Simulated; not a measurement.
Records of electronic-structure calculations.

### Mg3ZnBr2N2, from a guessed structure to a relaxed one

Symmetry: Pm, No. 6, monoclinic system. The conventional cell has a = 5.531 Å, b = 3.385 Å, c = 9.188 Å, α = 90.00°, β = 96.30°, γ = 90.00°. Nearest to Br lie 1 Zn at 2.51 Å and 2 Mg at 2.74 Å. Br has 3 Mg at 2.58 to 2.76 Å nearest. Zn has 3 N at 2.03 to 2.19 Å and 1 Br at 2.51 Å nearest. Nearest to Mg lie 3 N at 2.07 to 2.17 Å and 1 Br at 2.58 Å. Nearest to Mg lie 3 N at 2.16 to 2.17 Å and 1 Zn at 2.74 Å and 2 Br at 2.76 Å. Nearest to Mg lie 3 N at 2.16 to 2.22 Å and 2 Br at 2.74 Å and 1 Mg at 2.78 Å. Farther neighbours and most contacts between anions are not listed.

```
method               : DFT, PBE, plane-wave PAW, files of the set soft_1, scalar-relativistic, no spin, cell and ions relaxed at zero pressure; PAW set soft_1 (and 1 further level or step)
program              : unnamed code
settings of one run  : cutoff 420 eV, 5×8×4 k-mesh, Fermi-Dirac occupations, smearing width 0.05 eV, PAW set soft 1
cost                 : 2 runs, 2 min in all on 4 threads of AMD EPYC 9B45 (Zen 5), shared host (the runs of this entry)
space group, relaxed : Pm
conventional cell    : a = 5.531, b = 3.385, c = 9.188 Å; α = 90.0°, β = 96.3°, γ = 90.0°
volume per atom      : 21.38 Å³ (guess 17.15)
```

Mg3ZnBr2N2 relaxes to Pm with a = 5.531, b = 3.385 and c = 9.188 Å. The guessed volume was 20 % too small.

## A hypothetical structure for Ca6SnW

It takes space group Amm2 (No. 38, orthorhombic). The conventional cell has a = 5.127 Å, b = 9.637 Å, c = 9.606 Å, α = 90.00°, β = 90.00°, γ = 90.00°. Nearest to W lie 8 Ca at 3.16 to 3.35 Å. Nearest to Sn lie 8 Ca at 3.18 to 3.46 Å. Ca has 2 Sn at 3.20 Å and 8 Ca at 3.48 to 3.53 Å nearest. Nearest to Ca lie 2 Sn at 3.18 Å and 2 Ca at 3.26 Å and 2 W at 3.35 Å. Nearest to Ca lie 2 W at 3.16 Å and 6 Ca at 3.26 to 3.53 Å. Nearest to Ca lie 1 W at 3.20 Å and 2 Sn at 3.37 to 3.46 Å and 4 Ca at 3.48 to 3.49 Å. Farther neighbours are not listed.

```xyz
8
Lattice="5.1273 0.0000 0.0000 0.0000 4.8183 4.8032 0.0000 -4.8183 4.8032" Properties=species:S:1:pos:R:3 pbc="T T T"
W     2.5636    0.0000    1.7692
Sn    2.5636    0.0000    5.8104
Ca    0.0000    0.0000    7.7281
Ca    0.0000    0.0000    3.9278
Ca    0.0000   -3.0696    5.9789
Ca    0.0000    3.0696    5.9789
Ca    2.5636   -2.5887    3.6552
Ca    2.5636    2.5887    3.6552
```

```
method               : DFT, PBEsol, plane-wave PAW, files of the set soft_1, scalar-relativistic, no spin, cell and ions relaxed at zero pressure; PAW set soft_1 (and 1 further level or step)
program              : unnamed code
settings of one run  : cutoff 420 eV, 5×5×5 k-mesh, Fermi-Dirac occupations, smearing width 0.05 eV, PAW set soft 1
cost                 : 2 runs, 89 s in all on 4 threads of AMD EPYC 9B45 (Zen 5), shared host (the runs of this entry)
notes                : Bands cross the Fermi level, so it is a metal or semimetal at this level. Spin-orbit coupling is left out, which can matter for elements this heavy. The runs have no spin, and magnetism wasn’t tested.
space group, relaxed : Amm2
conventional cell    : a = 5.127, b = 9.637, c = 9.606 Å; α = 90.0°, β = 90.0°, γ = 90.0°
volume per atom      : 29.67 Å³ (guess 32.88)
```

Ca6SnW relaxes to Amm2 with a = 5.127, b = 9.637 and c = 9.606 Å. The guessed volume was 11 % too large.

[Logs are printed without paths, hosts, clocks, repeated set-up lines and the standing remarks that a program may print on its own settings, such as how far it seeks lower states.]

[Hosts, paths, dates, database ids (printed as entryN), source tags and the programs' standing remarks are cut or masked in the printed files.]
